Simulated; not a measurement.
# Phonons of GaN (F-43m) against volume

Aim: how do the optical modes of GaN (F-43m) move with volume?

Main program and level: unnamed code; DFT PBE, scalar-relativistic, plane waves, PAW; PAW set soft_1.

## 1. Starting point

Symmetry: F-43m, No. 216, cubic system. The conventional cell has a = 4.507 Å, b = 4.507 Å, c = 4.507 Å, α = 90.00°, β = 90.00°, γ = 90.00°. N has 4 Ga at 1.95 Å nearest. Nearest to Ga lie 4 N at 1.95 Å. Farther neighbours and most contacts between anions are not listed.

As a file:

```cif
data_structure
_symmetry_space_group_name_H-M 'F-43m'
_symmetry_Int_Tables_number 216
_cell_length_a 4.5070
_cell_length_b 4.5070
_cell_length_c 4.5070
_cell_angle_alpha 90.000
_cell_angle_beta 90.000
_cell_angle_gamma 90.000
_cell_volume 91.55
loop_
_atom_site_label
_atom_site_type_symbol
_atom_site_symmetry_multiplicity
_atom_site_Wyckoff_symbol
_atom_site_fract_x
_atom_site_fract_y
_atom_site_fract_z
_atom_site_occupancy
N1 N 4 d 0.25000 0.25000 0.75000 1
Ga1 Ga 4 a 0.00000 0.00000 0.00000 1
```

## 2. Relaxation

Harmonic phonons are second derivatives at a point where the forces vanish, and they are wanted at zero stress, so atoms and cell are relaxed first.

Contents of input.yaml:

```yaml
crystal:
  lattice:
    - [0.0, 2.2535006075, 2.2535006075]
    - [2.2535006075, 0.0, 2.2535006075]
    - [2.2535006075, 2.2535006075, 0.0]
  atoms:
    - { symbol: "N", position: [0.25, 0.25, 0.25] }
    - { symbol: Ga, position: [0.0, 0.0, 0.0] }
kpoints:
  mp_grid: { grid: [10, 10, 10] }
hamiltonian:
  xc: pbe
  pseudopotentials: { kind: paw, paw: { folder: soft_1 } }
scf:
  occupations: { method: gaussian, width: 0.02 }
output:
  forces: true
  stress: true
  eigenvalues: true
  write_density: true
  write_potential: true
  elf: true
  volumetric_format: npy
relax:
  adjacent_minimum: "off"
  f_tol: 0.005
  max_steps: 80
  cell: { stress_tol: 0.05 }
```

Launch:

```console
$ dft run input.yaml --threads 4 --pin off --max-ram 10240MiB --backend cpu --events-out ev --progress --plain --runs-dir out
```

Numbers of over 12 decimals in the logs are rounded to 6 here.

Log:

```text
Engine: dft, aarch64-unknown-linux-gnu
Pseudopotentials: kind: paw
Pseudopotential: N, paw, valence charge 5, recommended cutoff 420 eV (normal), soft_1/N.paw
Pseudopotential: Ga, paw, valence charge 13, recommended cutoff 420 eV (normal), soft_1/Ga.paw
Functional definition: PBE
  parameter kappa = 0.804
  parameter beta = 0.066725
  exchange = pbe_x(kappa = kappa, mu = beta*pi^2/3)
  correlation = pbe_c(beta = beta)
Crystal: 2 atoms, lattice volume = 22.888 Å³
Basis set: ecut = 420 eV, 459 PW (Γ), exchange–correlation on 48×48×48 points (8 copies of the dense FFT grid, shifted against one another)
Bands: 13, of which v1, the nominal top of the filled ones, is band 9 counted from 1 (8 counted from 0)
Symmetry: 24 space group operations
Space group: F-43m (ITA 216), of the structure as read, at distance tolerance 2.8e-5 Å
k-points: 47 of 1000 (time reversal used)
Non-local potential: N, projectors of the file, l = 0: 2, l = 1: 2, l = 2: 1
Non-local potential: Ga, projectors of the file, l = 0: 2, l = 1: 2, l = 2: 3, l = 3: 1
PAW form: soft (Blöchl's): semilocal exchange-correlation on the pseudo side does not see the compensation charge
PAW one-centre angular grid: N, 110 points (default); XC on 64 Gauss nodes
PAW one-centre angular grid: Ga, 590 points (default); XC on 64 Gauss nodes
Initial density: superposition of atomic densities (chi_scale 0.1, normalization cell, long waves kept (reshape's long-wave potential 0.00 eV rms))
Initial wavefunctions: pseudopotential atomic-orbital guess
Functional: x = pbe(κ = 0.804, μ = 0.219515), c = pbe(β = 0.066725)
SCF iter   1: F=—  HF=-4168.581873 eV  |F-HF|=—  |Δ(HF+E_count)|=         —  Δρ=1.12e-1  dr2=2.52e0  ethr=3.10e-3  ⟨swp⟩=4.7  Hψ=3128  notcnv=0
preconditioner: auto → none  [insulator: Δε(μ)=2.563 eV  Ē_g=19.105 eV  σ=0.020 eV  W_gap=1.00  n_scr=8 (ndim 8)  ℏωp=32.9 eV  f_vac=0.000  D(μ)=0.00/eV (n_scr^D=0)  ε∞_Penn≈4.0]
SCF iter   2: F=—  HF=-4167.982817 eV  |F-HF|=—  |Δ(HF+E_count)|=   5.99e-1  Δρ=4.32e-2  dr2=3.63e-1  ethr=3.10e-3  ⟨swp⟩=2.7  Hψ=1515  notcnv=0
SCF iter   3: F=—  HF=-4167.910080 eV  |F-HF|=—  |Δ(HF+E_count)|=   7.27e-2  Δρ=1.18e-2  dr2=1.32e-2  ethr=2.01e-3  ⟨swp⟩=2.6  Hψ=1083  notcnv=0
SCF iter   4: F=—  HF=-4167.903155 eV  |F-HF|=—  |Δ(HF+E_count)|=   6.93e-3  Δρ=2.12e-3  dr2=5.16e-4  ethr=7.31e-5  ⟨swp⟩=2.0  Hψ=1297  notcnv=0
SCF iter   5: F=—  HF=-4167.902996 eV  |F-HF|=—  |Δ(HF+E_count)|=   1.59e-4  Δρ=3.58e-4  dr2=1.27e-5  ethr=2.86e-6  ⟨swp⟩=2.0  Hψ=1216  notcnv=0
SCF iter   6: F=—  HF=-4167.903009 eV  |F-HF|=—  |Δ(HF+E_count)|=   1.27e-5  Δρ=2.39e-5  dr2=7.54e-8  ethr=5.56e-10  ⟨swp⟩=7.0  Hψ=4528  notcnv=0
SCF iter   7: F=-4167.903009 eV  HF=-4167.903009 eV  |F-HF|=3.57e-10  |Δ(HF+E_count)|=   1.09e-7  Δρ=1.79e-6  dr2=5.91e-10  ethr=4.19e-10  ⟨swp⟩=4.9  Hψ=3267  notcnv=0
SCF 1 converged in 7 iterations: F = -4167.903009 eV  dr2 = 5.91e-10
  greatest PAW one-centre occupation: 0.995 electrons in one spin orbital (limit 2), on the Ga atom at site 1 (counted from 0), in its partial waves of l = 2
relax step   1: F+E_penalty+E_count = -4167.90300878 eV  Δ(F+E_penalty+E_count) = +0.000e0 eV  max|allowed force component| = 1.388e-17 eV/Å  Δτ_max = 0.0000 Å  P = +5.058 GPa  Ω = 22.888 Å³  (7 SCF iters, dr2 threshold 1.00e-7 eV, accepted)
Crystal: 2 atoms, lattice volume = 23.255 Å³
Initial density: handed on by an earlier stage of this run
Initial wavefunctions: those handed on with the density
iter 1 solved again at ethr=1.32e-5 eV; its pass at ethr=3.10e-3 eV (dr2=2.37e-3 eV) is discarded
SCF iter   1: F=—  HF=-4167.911024 eV  |F-HF|=—  |Δ(HF+E_count)|=         —  Δρ=3.10e-3  dr2=2.41e-3  ethr=1.32e-5  ⟨swp⟩=2.0  Hψ=3785  notcnv=0
preconditioner: auto → none  [insulator: Δε(μ)=1.594 eV  Ē_g=18.625 eV  σ=0.020 eV  W_gap=1.00  n_scr=8 (ndim 8)  ℏωp=32.7 eV  f_vac=0.003  D(μ)=0.00/eV (n_scr^D=0)  ε∞_Penn≈4.1]
SCF iter   2: F=—  HF=-4167.910482 eV  |F-HF|=—  |Δ(HF+E_count)|=   5.42e-4  Δρ=1.08e-3  dr2=3.42e-4  ethr=1.32e-5  ⟨swp⟩=2.7  Hψ=1032  notcnv=0
SCF iter   3: F=—  HF=-4167.910423 eV  |F-HF|=—  |Δ(HF+E_count)|=   5.87e-5  Δρ=3.09e-4  dr2=1.11e-5  ethr=1.90e-6  ⟨swp⟩=2.8  Hψ=1000  notcnv=0
SCF iter   4: F=—  HF=-4167.910418 eV  |F-HF|=—  |Δ(HF+E_count)|=   5.08e-6  Δρ=9.48e-5  dr2=9.53e-7  ethr=6.17e-8  ⟨swp⟩=2.1  Hψ=945  notcnv=0
iter 5 did not close the SCF: its close was put off for the readings that it lacked (scf_convergence_deferred on its scf_iter line)
SCF iter   5: F=-4167.910419 eV  HF=-4167.910419 eV  |F-HF|=4.33e-9  |Δ(HF+E_count)|=   7.41e-7  Δρ=7.41e-6  dr2=8.29e-9  ethr=5.29e-9  ⟨swp⟩=2.3  Hψ=853  notcnv=0
SCF iter   6: F=-4167.910419 eV  HF=-4167.910419 eV  |F-HF|=2.39e-10  |Δ(HF+E_count)|=   1.03e-8  Δρ=1.09e-6  dr2=1.46e-10  ethr=4.61e-11  ⟨swp⟩=4.3  Hψ=3129  notcnv=0
SCF 2 converged in 6 iterations: F = -4167.910419 eV  dr2 = 1.46e-10
relax step   2: F+E_penalty+E_count = -4167.91041905 eV  Δ(F+E_penalty+E_count) = -7.410e-3 eV  max|allowed force component| = 4.163e-17 eV/Å  Δτ_max = 0.0000 Å  P = +2.031 GPa  Ω = 23.255 Å³  energy of the carried Pulay correction = -6.753e-4 eV  (6 SCF iters, dr2 threshold 2.00e-7 eV, accepted)
Crystal: 2 atoms, lattice volume = 23.509 Å³
iter 1 solved again at ethr=5.92e-6 eV; its pass at ethr=3.10e-3 eV (dr2=1.07e-3 eV) is discarded
SCF iter   1: F=—  HF=-4167.911889 eV  |F-HF|=—  |Δ(HF+E_count)|=         —  Δρ=2.07e-3  dr2=1.09e-3  ethr=5.92e-6  ⟨swp⟩=2.0  Hψ=3781  notcnv=0
preconditioner: auto → none  [insulator: Δε(μ)=1.532 eV  Ē_g=18.547 eV  σ=0.020 eV  W_gap=1.00  n_scr=8 (ndim 8)  ℏωp=32.5 eV  f_vac=0.003  D(μ)=0.00/eV (n_scr^D=0)  ε∞_Penn≈4.1]
SCF iter   2: F=—  HF=-4167.911645 eV  |F-HF|=—  |Δ(HF+E_count)|=   2.44e-4  Δρ=7.26e-4  dr2=1.56e-4  ethr=5.92e-6  ⟨swp⟩=2.0  Hψ=897  notcnv=0
SCF iter   3: F=—  HF=-4167.911622 eV  |F-HF|=—  |Δ(HF+E_count)|=   2.36e-5  Δρ=2.05e-4  dr2=4.91e-6  ethr=8.67e-7  ⟨swp⟩=2.8  Hψ=1000  notcnv=0
SCF iter   4: F=—  HF=-4167.911619 eV  |F-HF|=—  |Δ(HF+E_count)|=   3.17e-6  Δρ=6.32e-5  dr2=4.30e-7  ethr=2.73e-8  ⟨swp⟩=2.1  Hψ=957  notcnv=0
iter 5 did not close the SCF: its close was put off for the readings that it lacked (scf_convergence_deferred on its scf_iter line)
SCF iter   5: F=-4167.911619 eV  HF=-4167.911619 eV  |F-HF|=3.08e-9  |Δ(HF+E_count)|=   3.62e-7  Δρ=4.94e-6  dr2=3.98e-9  ethr=2.39e-9  ⟨swp⟩=2.6  Hψ=983  notcnv=0
SCF iter   6: F=-4167.911619 eV  HF=-4167.911619 eV  |F-HF|=1.46e-10  |Δ(HF+E_count)|=   5.20e-9  Δρ=7.36e-7  dr2=7.03e-11  ethr=2.21e-11  ⟨swp⟩=4.4  Hψ=3123  notcnv=0
SCF 3 converged in 6 iterations: F = -4167.911619 eV  dr2 = 7.03e-11
relax step   3: F+E_penalty+E_count = -4167.91161899 eV  Δ(F+E_penalty+E_count) = -1.200e-3 eV  max|allowed force component| = 4.973e-17 eV/Å  Δτ_max = 0.0000 Å  P = +0.086 GPa  Ω = 23.509 Å³  energy of the carried Pulay correction = -1.134e-3 eV  (6 SCF iters, dr2 threshold 2.00e-7 eV, accepted)
[...]
relax step   4: F+E_penalty+E_count = -4167.91160174 eV  Δ(F+E_penalty+E_count) = +1.725e-5 eV  max|allowed force component| = 3.296e-17 eV/Å  Δτ_max = 0.0000 Å  P = +0.002 GPa  Ω = 23.520 Å³  energy of the carried Pulay correction = -1.155e-3 eV  (6 SCF iters, accepted)
[...]
relax step   5: F+E_penalty+E_count = -4167.91294787 eV  Δ(F+E_penalty+E_count) = -1.346e-3 eV  max|allowed force component| = 2.544e-17 eV/Å  Δτ_max = 0.0000 Å  P = +0.081 GPa  Ω = 23.520 Å³  stress off target by 8.12e-2 GPa  SCF on the basis re-selected at this cell (its energy is not comparable with the rows above)  (6 SCF iters)
[...]
relax step   6: F+E_penalty+E_count = -4167.91293119 eV  Δ(F+E_penalty+E_count) = +1.668e-5 eV  max|allowed force component| = 3.816e-17 eV/Å  Δτ_max = 0.0000 Å  P = +0.001 GPa  Ω = 23.531 Å³  energy of the carried Pulay correction = -1.948e-5 eV  (6 SCF iters, accepted)
iter 1 solved again at ethr=2.72e-8 eV; its pass at ethr=3.10e-3 eV (dr2=4.89e-6 eV) is discarded
SCF iter   1: F=—  HF=-4167.912930 eV  |F-HF|=—  |Δ(HF+E_count)|=         —  Δρ=2.07e-7  dr2=2.42e-12  ethr=2.72e-8  ⟨swp⟩=3.2  Hψ=4990  notcnv=0
eigensolver tolerance schedule: the retry pair's looser diagonalisation over-reported the residual by 2024913.67 of it (diagonalisation noise at an unbounded share of the residual, at the tolerance the schedule requests for it); recorded, not acted on — ethr = c·dr2/N_el stays at c = 1.0e-1
SCF iter   2: F=—  HF=-4167.912931 eV  |F-HF|=—  |Δ(HF+E_count)|=   1.36e-6  Δρ=1.07e-7  dr2=8.14e-13  ethr=1.00e-12  ⟨swp⟩=2.3  Hψ=1092  notcnv=0
iter 3 did not close the SCF: its close was put off for the readings that it lacked (scf_convergence_deferred on its scf_iter line)
SCF iter   3: F=-4167.912931 eV  HF=-4167.912931 eV  |F-HF|=1.82e-12  |Δ(HF+E_count)|=  1.82e-12  Δρ=7.17e-8  dr2=3.37e-13  ethr=1.00e-12  ⟨swp⟩=1.0  Hψ=611  notcnv=0
iter 4 did not close the SCF: its close was put off for the readings that it lacked (scf_convergence_deferred on its scf_iter line)
SCF iter   4: F=-4167.912931 eV  HF=-4167.912931 eV  |F-HF|=9.09e-13  |Δ(HF+E_count)|=  9.09e-13  Δρ=3.47e-8  dr2=8.26e-14  ethr=1.00e-12  ⟨swp⟩=1.0  Hψ=611  notcnv=0
iter 5 did not close the SCF: its close was put off for the readings that it lacked (scf_convergence_deferred on its scf_iter line)
SCF iter   5: F=-4167.912931 eV  HF=-4167.912931 eV  |F-HF|=9.09e-13  |Δ(HF+E_count)|=  1.82e-12  Δρ=2.38e-9  dr2=3.66e-16  ethr=1.00e-12  ⟨swp⟩=1.0  Hψ=611  notcnv=0
iter 6 did not close the SCF: its close was put off for the readings that it lacked (scf_convergence_deferred on its scf_iter line)
SCF iter   6: F=-4167.912931 eV  HF=-4167.912931 eV  |F-HF|=0.00e0  |Δ(HF+E_count)|=  9.09e-13  Δρ=1.24e-9  dr2=1.20e-16  ethr=1.00e-12  ⟨swp⟩=1.0  Hψ=611  notcnv=0
SCF iter   7: F=-4167.912931 eV  HF=-4167.912931 eV  |F-HF|=9.09e-13  |Δ(HF+E_count)|=    0.00e0  Δρ=5.09e-11  dr2=4.07e-19  ethr=1.00e-12  ⟨swp⟩=2.0  Hψ=1602  notcnv=0
SCF 7 converged in 7 iterations: F = -4167.912931 eV  dr2 = 4.07e-19
relax step   7: F+E_penalty+E_count = -4167.91293119 eV  Δ(F+E_penalty+E_count) = +9.095e-13 eV  max|allowed force component| = 3.354e-17 eV/Å  Δτ_max = 0.0000 Å  P = +0.002 GPa  Ω = 23.531 Å³  stress off target by 1.65e-3 GPa  SCF on the basis re-selected at this cell (its energy is not comparable with the rows above)  (7 SCF iters)
basis re-selected at this cell: Δ(F+E_penalty+E_count) = +9.095e-13 eV, ΔP = +0.001 GPa vs the last step (what re-selecting the basis moved, of the pressure what is left beyond the Pulay correction that the steps carried, after the strain that the cell walked since its last selection, with what the two solves' SCF thresholds leave and, on support functions, any second-order correction that the steps lacked; it is no  [...]
SCF converged after 7 iterations
Free energy (F): -4167.912931 eV
Harris-Foulkes:  -4167.912931 eV  (|F-HF|=9.09e-13)
Internal energy: -4167.912931 eV  (E = F + TS)
E sigma→0 (E₀):  -4167.912931 eV
Fermi energy:    9.994623 eV
--- Per-component energies (eV) ---
  E_band       = -12.469367
  E_kinetic    = 239.705570
  E_local      = -1436.117814  (includes V_loc(G=0)·N_el)
  E_nonlocal   = -54.832816
  E_hartree    = 902.513706
  E_xc         = -121.961588
  E_vxc        = -130.459244  (∫ρ·V_xc dr)
  E_paw        = -2124.382431  (= ΣΔE_a)
  E_vpaw       = -435.793220  (= ΣTr[D̂ρ^β])
  E_aug_tail   = 0.000745  (compensation charges beyond the density's cutoff)
  E_ewald      = -1572.838303
  E_smearing   = -0.000000  (= −TS)
  E_closure    = 0.000000  (closes the sum)
  Σ components = -4167.912931   (vs F -4167.912931, Δ=0.00e0)
--- Forces (eV/Å), atoms counted from 1 ---
  atom   1  N     -0.00000000     0.00000000     0.00000000
  atom   2  Ga     0.00000000     0.00000000     0.00000000
  max |Σ_I F_I| component: 1.64e-16 eV/Å
--- Stress (GPa, compression-positive) ---
        0.001648      -0.000000       0.000000
       -0.000000       0.001648       0.000000
        0.000000       0.000000       0.001648
  P = ⅓ Tr σ = 0.0016 GPa (0.016 kbar)
--- Band table (eV; the first three rows and the last of 47) ---
  k-point 0: bands = [... 5 lower, -3.9484, 9.2238, 9.2238, 9.2238, 10.7651, 19.3677, 19.3677, 19.3677]
  k-point 1: bands = [... 5 lower, -3.9496, 8.1122, 9.1210, 9.1210, 11.6460, 18.8681, 19.5254, 19.5254]
  k-point 2: bands = [... 5 lower, -3.9483, 6.3396, 8.8681, 8.8681, 12.7184, 18.0927, 19.7819, 19.7819]
  k-point 46: bands = [... 5 lower, -2.0163, 3.5807, 5.7546, 5.7974, 15.0002, 17.1622, 19.7248, 20.2871]
--- Relaxed structure (5 steps of the walk, 5 accepted, 2 SCFs on fresh bases) ---
  F+E_penalty+E_count = -4167.91293119 eV   max|allowed force component| = 3.354e-17 eV/Å   (the final SCF, on the basis selected at the relaxed cell)
  cell:  # Å, volume = 23.5309 Å³
    - [0, 2.274414, 2.274414]
    - [2.274414, 0, 2.274414]
    - [2.274414, 2.274414, 0]
  atoms:
    - { symbol: N, position: [0.250000, 0.250000, 0.250000] }
    - { symbol: Ga, position: [0, 0, 0] }
```

Wall time 4.3 s (4 threads of Arm Neoverse V1, shared host); peak memory 0.32 GiB; 15 s of CPU time.

The steps of the relaxation:

| step | energy less that of the first step (eV) | largest force component (eV/Å) | pressure (GPa) | volume (Å³) |
| --- | --- | --- | --- | --- |
| 1 | 0.0000 | 0.0000 | 5.06 | 22.89 |
| 2 | -0.0074 | 0.0000 | 2.03 | 23.26 |
| 3 | -0.0086 | 0.0000 | 0.09 | 23.51 |
| 4 | -0.0086 | 0.0000 | 0.00 | 23.52 |
| 5* | -0.0099 | 0.0000 | 0.08 | 23.52 |
| 6 | -0.0099 | 0.0000 | 0.00 | 23.53 |
| 7* | -0.0099 | 0.0000 | 0.00 | 23.53 |

Relaxation steps marked * repeat the geometry before them on a plane-wave basis chosen anew for their cell, so energy and pressure can jump there.

Forces are held to the 24 operations that the run works with; a distortion that breaks them can't arise in this run.

| conventional cell, symmetrised | before | after | change |
| --- | --- | --- | --- |
| a (Å) | 4.507 | 4.549 | +0.9 % |
| b (Å) | 4.507 | 4.549 | +0.9 % |
| c (Å) | 4.507 | 4.549 | +0.9 % |
| volume (Å³/atom) | 11.44 | 11.77 | +2.8 % |

The relaxed structure:

```xyz
2
Lattice="0.0000 2.2744 2.2744 2.2744 0.0000 2.2744 2.2744 2.2744 0.0000" Properties=species:S:1:pos:R:3 pbc="T T T"
N     1.1372    1.1372    1.1372
Ga    0.0000    0.0000    0.0000
```

This step gave:

```
pressure          : 0.001648 GPa
gap on the k-mesh : 1.541 eV
volume per atom   : 11.77 Å³
```

Electrostatic potential energy in the ac plane of a cell with a along [110], b along [-110] and c along [001] of the cube at fractional y = 0.500, with atoms of N and Ga within 0.2 Å of it. With pseudopotentials it is smooth inside the atoms' cores, unlike the true potential.

Ten even steps from '_' (-36 eV) to '@' (41 eV), each cell a mean:
```
************************************
************************************
******++++++************++++++******
****++======++++******++======++++**
**++==**%%##++++****++==**%%##++++**
**++++%%@@@@**++++**++++%%@@@@**++++
++++==##@@@@++++++++++==##@@@@++++++
..--==++**++====::..--==++**++====::
__..++++++++++--____..++++++++++--__
__::++********==____::++********==__
--++**********++==--++**********++==
************************************
```
Columns run along a (6.4 Å; values clipped at the 3rd and 97th percentile), rows up along c (4.5 Å), edges of the conventional cell, whose origin can differ from the input's. Atoms in or near the plane, at fractional coordinates: N at (0.50, 0.25), N at (0.00, 0.25), Ga at (0.75, 0.50), Ga at (0.25, 0.50).

Valence density in the ac plane of a cell with a along [110], b along [-110] and c along [001] of the cube at fractional y = 0.500, with atoms of N and Ga within 0.2 Å of it. It is the smooth field of the valence electrons, not physical close to the nuclei.

Values in e/Å³, 7 rows by 16 columns, each cell a mean:
```
 0  0  0  0  0  0  0  0  0  0  0  0  0  0  0  0
 0  0  0  0  0  0  0  0  0  0  0  0  0  0  0  0
 0  0  1  3  5  1  0  0  0  0  1  3  5  1  0  0
 0  0  1 17 28  4  1  0  0  0  1 17 28  4  1  0
 2  2  1  1  2  1  1  2  2  2  1  1  2  1  1  2
 3  2  0  0  0  0  1  3  3  2  0  0  0  0  1  3
 1  0  0  0  0  0  0  1  1  0  0  0  0  0  0  1
```
Columns run along a (6.4 Å), rows up along c (4.5 Å), edges of the conventional cell, whose origin can differ from the input's. Atoms in or near the plane, at fractional coordinates: N at (0.50, 0.25), N at (0.00, 0.25), Ga at (0.75, 0.50), Ga at (0.25, 0.50).

ELF in the ac plane of a cell with a along [110], b along [-110] and c along [001] of the cube at fractional y = 0.500, with atoms of N and Ga within 0.2 Å of it. It is the smooth field of the valence electrons, not physical close to the nuclei.

Values, 7 rows by 16 columns, each cell a mean:
```
0.15 0.10 0.05 0.04 0.04 0.04 0.07 0.14 0.15 0.10 0.05 0.04 0.04 0.04 0.07 0.14
0.04 0.06 0.11 0.14 0.15 0.13 0.08 0.04 0.04 0.06 0.11 0.14 0.15 0.13 0.08 0.04
0.10 0.15 0.19 0.14 0.12 0.18 0.17 0.12 0.10 0.15 0.19 0.14 0.12 0.18 0.17 0.12
0.54 0.38 0.19 0.04 0.04 0.11 0.29 0.50 0.54 0.38 0.19 0.04 0.04 0.11 0.29 0.50
0.61 0.77 0.47 0.19 0.16 0.32 0.69 0.70 0.61 0.77 0.47 0.19 0.16 0.32 0.69 0.70
0.45 0.73 0.59 0.21 0.13 0.42 0.73 0.58 0.45 0.73 0.59 0.21 0.13 0.42 0.73 0.58
0.66 0.52 0.24 0.05 0.03 0.14 0.41 0.62 0.66 0.52 0.24 0.05 0.03 0.14 0.41 0.62
```
Columns run along a (6.4 Å), rows up along c (4.5 Å), edges of the conventional cell, whose origin can differ from the input's. Atoms in or near the plane, at fractional coordinates: N at (0.50, 0.25), N at (0.00, 0.25), Ga at (0.75, 0.50), Ga at (0.25, 0.50).

In this step the volume went from 11.44 to 11.77 Å³/atom.

## 3. Tight relaxation

A first tight relaxation and response on 12×12×12 k points, not shown, drew a warning on the mesh, so the tight relaxation is repeated on 16×16×16 points.

Contents of input.yaml:

```yaml
crystal:
  lattice:
    - [0.0, 2.2744141129, 2.2744141129]
    - [2.2744141129, 0.0, 2.2744141129]
    - [2.2744141129, 2.2744141129, 0.0]
  atoms:
    - { symbol: "N", position: [0.25, 0.25, 0.25] }
    - { symbol: Ga, position: [0.0, 0.0, 0.0] }
kpoints:
  mp_grid: { grid: [16, 16, 16] }
hamiltonian:
  xc: pbe
  pseudopotentials: { kind: paw, paw: { folder: soft_1 } }
scf:
  occupations: { method: fixed }
output:
  forces: true
  stress: true
  eigenvalues: true
relax:
  adjacent_minimum: "off"
  f_tol: 0.001
  max_steps: 60
  cell: { stress_tol: 0.01 }
```

Log:

```text
[...]
Crystal: 2 atoms, lattice volume = 23.531 Å³
Basis set: ecut = 420 eV, 459 PW (Γ), exchange–correlation on 48×48×48 points (8 copies of the dense FFT grid, shifted against one another)
Bands: 13, of which v1, the nominal top of the filled ones, is band 9 counted from 1 (8 counted from 0)
Symmetry: 24 space group operations
[...]
k-points: 145 of 4096 (time reversal used)
[...]
k-point 144: bands = [... 5 lower, -1.9924, 3.6336, 5.6539, 5.7229, 15.3887, 17.3337, 19.2756, 20.2192]
--- Relaxed structure (1 steps of the walk, 1 accepted, 1 SCFs on fresh bases) ---
[...]
cell:  # Å, volume = 23.5309 Å³
    - [0.0, 2.2744141129, 2.2744141129]
    - [2.2744141129, 0.0, 2.2744141129]
    - [2.2744141129, 2.2744141129, 0.0]
  atoms:
    - { symbol: N, position: [0.25, 0.25, 0.25] }
    - { symbol: Ga, position: [0.0, 0.0, 0.0] }
[key lines of the parts left out:]
SCF converged after 6 iterations
Free energy (F): -4167.913027 eV
Fermi energy:    9.223664 eV
P = ⅓ Tr σ = 0.0061 GPa (0.061 kbar)
```

It took 3.3 s on 4 threads; peak memory 0.37 GiB.

Little changed from the start: no atom moved by 0.005 Å and no cell edge by 0.1 %.

Numbers from this step:

```yaml
pressure: 0.006137 GPa
```

The forces vanish by symmetry and the pressure is 0.006 GPa, within the tolerances set. The cell now holds 11.77 Å³/atom.

[end of part 1 of 3]

[Logs are printed without paths, hosts, clocks, repeated set-up lines and the standing remarks that a program may print on its own settings, such as how far it seeks lower states.]

[Hosts, paths, dates, database ids (printed as entryN), source tags and the programs' standing remarks are cut or masked in the printed files.]
